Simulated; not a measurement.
An input for the program (Zr2CO2/Zr2CO2 (MXene multilayer)):

```yaml
crystal:
  lattice:
    - [3.335242281, 0.0, 0.0]
    - [-1.6676211405, 2.8884045431, 0.0]
    - [0.0, 0.0, 44.6]
  atoms:
    - { symbol: C, position: [0.0, 0.0, 0.4314484477] }
    - { symbol: Zr, position: [0.3333333333, 0.6666666667, 0.4625940756] }
    - { symbol: Zr, position: [0.6666666667, 0.3333333333, 0.4003427258] }
    - { symbol: O, position: [0.6666666667, 0.3333333333, 0.4815601139] }
    - { symbol: O, position: [0.3333333333, 0.6666666667, 0.3801223621] }
    - { symbol: C, position: [0.0, 0.0, 0.5685515523] }
    - { symbol: Zr, position: [0.3333333333, 0.6666666667, 0.5996572742] }
    - { symbol: Zr, position: [0.6666666667, 0.3333333333, 0.5374059244] }
    - { symbol: O, position: [0.6666666667, 0.3333333333, 0.6198776379] }
    - { symbol: O, position: [0.3333333333, 0.6666666667, 0.5184398861] }
  periodic: [true, true, false]
kpoints:
  mp_grid: { grid: [6, 6, 1] }
hamiltonian:
  xc: pbe
  pseudopotentials: { kind: paw, paw: { folder: soft_1 } }
scf:
  occupations: { method: fixed }
  convergence: { dr2_threshold: 1.0e-10 }
gw:
  n_empty_bands: 344
  ecut_chi: 50.0
  qp_bands: [v3, c3]
  qp_kpoints: band_edges
  screening: { model: contour_deformation }
```

```sh
dft run input.yaml --threads 4 --pin off --max-ram 17510MiB --backend cpu --events-out ev --progress --plain --runs-dir out
```

Question: How long will it take on 4 threads of Arm Neoverse V1, shared host, and how much memory?

It took 3.1 min; on shared hardware allow 92 s to 6.2 min. Peak host memory was 2.6 GiB. The sizes that set the cost: 8513 plane waves a state, 7 irreducible k points, 384 bands summed, 297 plane waves in the screening and 18 SCF cycles.

The screening grows as filled bands × empty bands × pairs of k points, times the square of the screening basis for the matrix.

[Paths, hosts, dates, memory and timing lines, banners, echoed tables and standing remarks are left out of the program output.]

[Logs are printed without paths, hosts, clocks, repeated set-up lines and the standing remarks that a program may print on its own settings, such as how far it seeks lower states.]

[Runs of the session that timed out or met a known fault of the program may be left out.]

[Cells called generated may have been cut or substituted from an entry of the Crystallography Open Database or the Materials Project.]

[Hosts, paths, dates, database ids (printed as entryN), source tags and the programs' standing remarks are cut or masked in the printed files.]
